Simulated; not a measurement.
# Ti2CS2 MXene bilayer (AB) in a perpendicular field, part 3 of 3

Aim: how the Ti2CS2 MXene bilayer (AB) screens a field along its normal, and what the field does to its bands. A positive field points along +c.

Plane-wave DFT, PBE-D3(BJ), built-in PAW (set soft_1); PAW set soft_1 (the session's first sound run).

So far. Step 8 (Single point, field 0.35 V/Å): The dipole is 0.272 e·Å.

**9. Response, atoms held**

This step: plane-wave DFT, PBE-D3(BJ), built-in PAW (set soft_1); response to a field along the normal, atoms held; PAW set soft_1.

The dipoles give the slope, and the difference of two potentials shows where the field is screened.

This step gave:

| Item | Value |
| --- | --- |
| equivalent conductor thickness p/(ε₀AE) | 16.26 Å |
| distance between the outer atoms | 14.28 Å |

Table of dipole of the cell by applied field:

| applied field (V/Å) | dipole of the cell (e·Å) |
| --- | --- |
| -0.200 | -0.156 |
| -0.100 | -0.0778 |
| 0.000 | 0 |
| 0.100 | 0.0778 |
| 0.200 | 0.156 |
| 0.350 | 0.272 |

Local field over the applied field, running mean. From the potentials at -0.1 and 0.1 V/Å; running mean over 2.5 Å. Table of local field over applied field by z:

| z (Å) | local field over applied field |
| --- | --- |
| 5 | 0.997 |
| 6 | 0.975 |
| 7 | 0.829 |
| 8 | 0.493 |
| 9 | 0.154 |
| 10 | 0.0281 |
| 11 | 0.0176 |
| 12 | 0.0123 |
| 13 | 0.00227 |
| 14 | 0.00194 |
| 15 | 5.6e-4 |
| 16 | 1.5e-4 |
| 17 | 6.4e-4 |
| 18 | 0.00138 |
| 19 | 0.00196 |
| 20 | 0.00860 |
| 21 | 0.0190 |
| 22 | 0.0202 |
| 23 | 0.0944 |
| 24 | 0.391 |
| 25 | 0.747 |
| 26 | 0.955 |
| 27 | 0.995 |
| 28 | 1.000 |

Electrons, planar mean, per unit field. Induced electron density against z:

| z (Å) | induced electron density (e/Å³ per V/Å) |
| --- | --- |
| 5 | 1.0e-5 |
| 6 | 1.1e-4 |
| 7 | 9.4e-4 |
| 8 | 0.00376 |
| 9 | 8.9e-4 |
| 10 | -6.4e-4 |
| 11 | 1.3e-4 |
| 12 | 2.1e-4 |
| 13 | -1.1e-4 |
| 14 | -1.5e-5 |
| 15 | -2.2e-5 |
| 16 | -1.5e-5 |
| 17 | 6.7e-5 |
| 18 | -4.1e-5 |
| 19 | -5.2e-5 |
| 20 | -2.0e-6 |
| 21 | -2.1e-4 |
| 22 | 6.2e-4 |
| 23 | -0.00106 |
| 24 | -0.00342 |
| 25 | -0.00158 |
| 26 | -2.1e-4 |
| 27 | -2.0e-5 |
| 28 | -1.7e-6 |

By hand: between -0.1 and 0.1 V/Å the dipole changes by 0.1555 e·Å, a slope of 0.7776 e·Å²/V. A perfect conductor of thickness t has p = ε₀AEt, so t = 180.95 × 0.7776 / 8.656 = 16.26 Å (e/ε₀ = 180.95 V·Å, A in Å²).

The induced dipole is that of a conductor 16.26 Å thick.

**10. The same run with other settings**

This step: plane-wave DFT, PBE-D3(BJ), built-in PAW (set soft_1).

A run with a changed input: it repeats the earlier run at 0.1 V/Å with kpoints.mp_grid.grid from [18, 18, 1] to [27, 27, 1] and basis.ecutwfc to 300 eV.

The input, input.yaml:

```yaml
crystal:
  lattice:
    - [3.1614134501, 0.0, 0.0]
    - [-1.5807067251, 2.7378643597, 0.0]
    - [0.0, 0.0, 32.2766678506]
  atoms:
    - { symbol: S, position: [0.3333333333, 0.6666666667, 0.2788391925] }
    - { symbol: Ti, position: [0.6666666667, 0.3333333333, 0.3268768319] }
    - { symbol: C, position: [0.0, 0.0, 0.3642067049] }
    - { symbol: Ti, position: [0.3333333333, 0.6666666667, 0.401734744] }
    - { symbol: S, position: [0.6666666667, 0.3333333333, 0.4493756018] }
    - { symbol: S, position: [0.6666666667, 0.3333333333, 0.5506243982] }
    - { symbol: Ti, position: [0.0, 0.0, 0.598265256] }
    - { symbol: C, position: [0.3333333333, 0.6666666667, 0.6357932951] }
    - { symbol: Ti, position: [0.6666666667, 0.3333333333, 0.6731231681] }
    - { symbol: S, position: [0.0, 0.0, 0.7211608075] }
kpoints:
  mp_grid: { grid: [27, 27, 1] }
  band_path:
    path: [[0, 0, 0], [0.5, 0, 0], [0.33333333, 0.33333333, 0], [0, 0, 0]]
    npoints: 16
hamiltonian:
  xc: pbe
  dispersion: d3bj
  pseudopotentials: { kind: paw, paw: { folder: soft_1 } }
scf:
  occupations: { method: fermi_dirac, width: 0.02585 }
  convergence: { dr2_threshold: 1.0e-10 }
efield:
  axis: 3
  dipole_correction: true
  ramp_position: 0.9535
  ramp_width: 0.0929
  amplitude: 0.1
output:
  write_potential: true
  write_density: true
  volumetric_format: npy
basis:
  ecutwfc: "300 eV"
```

Started as:

```
dft run input.yaml --threads 4 --pin off --max-ram 6144MiB --backend cpu --events-out ev --progress --plain --runs-dir out
```

Numbers of over 12 decimals in the logs are rounded to 6 here.

The program printed:

```text
Warning: basis.ecutwfc = 300 eV is below the records' recommended 420 eV, and the density's cutoff is lower with it unless basis.ecutrho_ratio is high enough to keep the records' density cutoff: compare with a run at a higher cutoff
[...]
Crystal: 10 atoms, lattice volume = 279.371 Å³
Basis set: ecut = 300 eV, 3373 PW (Γ)
Bands: 50, of which v1, the nominal top of the filled ones, is band 40 counted from 1 (39 counted from 0)
Symmetry: 6 space group operations
k-points: 75 of 729 (time reversal used)
[...]
SCF iter   1: F=—  HF=-14129.875083 eV  |F-HF|=—  |Δ(HF+E_count)|=         —  Δρ=8.20e-2  dr2=3.54e1  ethr=3.10e-3  p=0.079 e·Å  D=5.12e-2 V/Å  ΔV_dip=-1.65 eV  dr2_dipole=2.59e-4  V_vac-E_F(+/−)=9.08/7.87 eV  ⟨swp⟩=8.9  Hψ=19043  notcnv=0
[...]
SCF iter  13: F=-14122.574117 eV  HF=-14122.574117 eV  |F-HF|=3.09e-11  |Δ(HF+E_count)|=  2.62e-10  Δρ=1.33e-7  dr2=3.76e-11  ethr=1.00e-12  p=0.078 e·Å  D=5.04e-2 V/Å  ΔV_dip=-1.63 eV  dr2_dipole=6.32e-13  V_vac-E_F(+/−)=6.74/5.50 eV  ⟨swp⟩=14.9  Hψ=15764  notcnv=0
SCF 1 converged in 13 iterations: F = -14122.574117 eV  dr2 = 3.76e-11
[...]
SCF converged after 13 iterations
Free energy (F): -14122.574117 eV
[...]
Internal energy: -14122.567634 eV  (E = F + TS)
E sigma→0 (E₀):  -14122.570875 eV
Entropy (-TS):   -0.006483 eV (-0.648 meV/atom)
Fermi energy:    2.406900 eV
Dipole field:    D = 0.050364 V/Å  (p = 0.077758 e·Å, saw-weighted, corrected)
Work function:   not extracted (applied field tilts the vacuum); planar V_es + V_field profile in the machine report
[...]
--- Band table (eV; the first three rows and the last of 75) ---
  k-point 0: bands = [... 36 lower, 3.2983, 3.2983, 3.3039, 3.3039, 3.3770, 3.6113, 3.6113, 3.6607, ... 6 higher]
  k-point 1: bands = [... 36 lower, 3.0691, 3.0994, 3.1333, 3.1467, 3.3474, 3.5421, 3.7496, 3.7699, ... 6 higher]
  k-point 2: bands = [... 36 lower, 2.6403, 2.6817, 2.8733, 2.8918, 3.2988, 3.4578, 3.9154, 3.9383, ... 6 higher]
  k-point 74: bands = [... 36 lower, 0.1981, 0.2895, 0.3133, 0.7048, 4.3752, 4.3810, 4.5592, 4.6108, ... 6 higher]
```

Run time: 30 s. Hardware: 4 threads of Intel Xeon Platinum 8375C at 2.90GHz (Ice Lake), shared host; peak memory 0.93 GiB.

| quantity | this run | earlier run | difference |
| --- | --- | --- | --- |
| dipole along the normal (e·Å) | 0.07776 | 0.07776 | -5.0e-6 |

The dipole moves by under 0.5 % or 5e-5 e·Å.

The change did no harm here.

**11. Varying the input: efield.amplitude = 0.02**

Another changed input: it repeats the earlier run at 0.1 V/Å with efield.amplitude from 0.1 to 0.02.

input.yaml: that of step 10 with these lines changed.

```diff
@@ -17,3 +17,3 @@
 kpoints:
-  mp_grid: { grid: [27, 27, 1] }
+  mp_grid: { grid: [18, 18, 1] }
   band_path:
@@ -33,3 +33,3 @@
   ramp_width: 0.0929
-  amplitude: 0.1
+  amplitude: 0.02
 output:
@@ -38,3 +38 @@
   volumetric_format: npy
-basis:
-  ecutwfc: "300 eV"
```

The program printed:

```text
[...]
Crystal: 10 atoms, lattice volume = 279.371 Å³
Basis set: ecut = 420 eV, 5411 PW (Γ)
Bands: 50, of which v1, the nominal top of the filled ones, is band 40 counted from 1 (39 counted from 0)
Symmetry: 6 space group operations
k-points: 37 of 324 (time reversal used)
[...]
SCF iter   1: F=—  HF=-14130.382828 eV  |F-HF|=—  |Δ(HF+E_count)|=         —  Δρ=8.25e-2  dr2=3.60e1  ethr=3.10e-3  p=0.016 e·Å  D=1.02e-2 V/Å  ΔV_dip=-0.33 eV  dr2_dipole=1.04e-5  V_vac-E_F(+/−)=8.65/8.41 eV  ⟨swp⟩=9.0  Hψ=9542  notcnv=0
[...]
SCF iter  13: F=-14123.014030 eV  HF=-14123.014030 eV  |F-HF|=1.46e-11  |Δ(HF+E_count)|=  3.31e-10  Δρ=1.31e-7  dr2=3.99e-11  ethr=1.00e-12  p=0.016 e·Å  D=1.01e-2 V/Å  ΔV_dip=-0.33 eV  dr2_dipole=3.99e-14  V_vac-E_F(+/−)=6.25/6.00 eV  ⟨swp⟩=15.5  Hψ=7576  notcnv=0
SCF 1 converged in 13 iterations: F = -14123.014030 eV  dr2 = 3.99e-11
[...]
SCF converged after 13 iterations
Free energy (F): -14123.014030 eV
[...]
Internal energy: -14123.007538 eV  (E = F + TS)
E sigma→0 (E₀):  -14123.010784 eV
Entropy (-TS):   -0.006492 eV (-0.649 meV/atom)
Fermi energy:    2.416907 eV
Dipole field:    D = 0.010073 V/Å  (p = 0.015552 e·Å, saw-weighted, corrected)
Work function:   not extracted (applied field tilts the vacuum); planar V_es + V_field profile in the machine report
[...]
--- Band table (eV; the first three rows and the last of 37) ---
  k-point 0: bands = [... 36 lower, 3.3026, 3.3026, 3.3043, 3.3043, 3.3812, 3.6144, 3.6144, 3.6640, ... 6 higher]
  k-point 1: bands = [... 36 lower, 2.8687, 2.9063, 3.0075, 3.0238, 3.3310, 3.5045, 3.8436, 3.8649, ... 6 higher]
  k-point 2: bands = [... 36 lower, 2.1726, 2.3121, 2.6280, 2.6485, 3.2112, 3.3341, 4.0126, 4.0363, ... 6 higher]
  k-point 36: bands = [... 36 lower, 0.2004, 0.3026, 0.3074, 0.7050, 4.3772, 4.3784, 4.5594, 4.6094, ... 6 higher]
```

Run time: 25 s. Hardware: 4 threads; peak memory 0.95 GiB; 97 s of CPU time.

Numbers from this step:

| Item | Value |
| --- | --- |
| energy at zero smearing | -14123.0108 eV |
| dipole along the normal | 0.01555 e·Å |

Electronic bands along the path, in eV, zero at the Fermi level:

| point | band 37 | band 38 | band 39 | band 40 | band 41 | band 42 | band 43 | band 44 |
| --- | --- | --- | --- | --- | --- | --- | --- | --- |
| Γ | 0.89 | 0.89 | 0.89 | 0.89 | 0.96 | 1.20 | 1.20 | 1.25 |
| halfway | -1.01 | -0.65 | -0.36 | -0.33 | 0.11 | 0.23 | 1.87 | 1.88 |
| M | -1.28 | -1.20 | -0.55 | -0.40 | -0.36 | -0.34 | 2.09 | 2.10 |
| halfway | -2.07 | -1.86 | -1.70 | -1.38 | 0.81 | 0.90 | 2.47 | 2.49 |
| K | -2.22 | -2.11 | -2.11 | -1.71 | 1.96 | 1.96 | 2.14 | 2.19 |
| halfway | -1.31 | -1.16 | -1.07 | -0.89 | 1.04 | 1.17 | 1.17 | 1.28 |
| Γ | 0.89 | 0.89 | 0.89 | 0.89 | 0.96 | 1.20 | 1.20 | 1.25 |

| quantity | this run | earlier run | difference |
| --- | --- | --- | --- |
| dipole along the normal (e·Å) | 0.01555 | 0.07776 | -0.062 |

The applied field differs, and the slope found earlier predicts a dipole of 0.0156 e·Å; this run gives 0.0156 e·Å, in line with it.

**12. What came out**

```
gap without field                          : none
work function, upper face                  : 6.13 eV
equivalent conductor thickness, atoms held : 16.3 Å
```

What this shows: The induced dipole equals that of a perfect conductor 16.26 Å thick, while the outer atoms lie 14.28 Å apart. There is no gap over 0.03 eV, with or without the field. The main runs have no spin polarisation; a magnetic state could lie lower and would change these results. The MXene's terminations sit over the metal atoms of its far layer; the site over carbon or nitrogen, which some compounds prefer, was not run.

[Logs are printed without paths, hosts, clocks, repeated set-up lines and the standing remarks that a program may print on its own settings, such as how far it seeks lower states.]

[Hosts, paths, dates, database ids (printed as entryN), source tags and the programs' standing remarks are cut or masked in the printed files.]

[Maps of the electrostatic potential energy from the program leave out the sawtooth potential of an applied field or a dipole correction, so their vacuum need not be flat; planar profiles and work functions include it.]
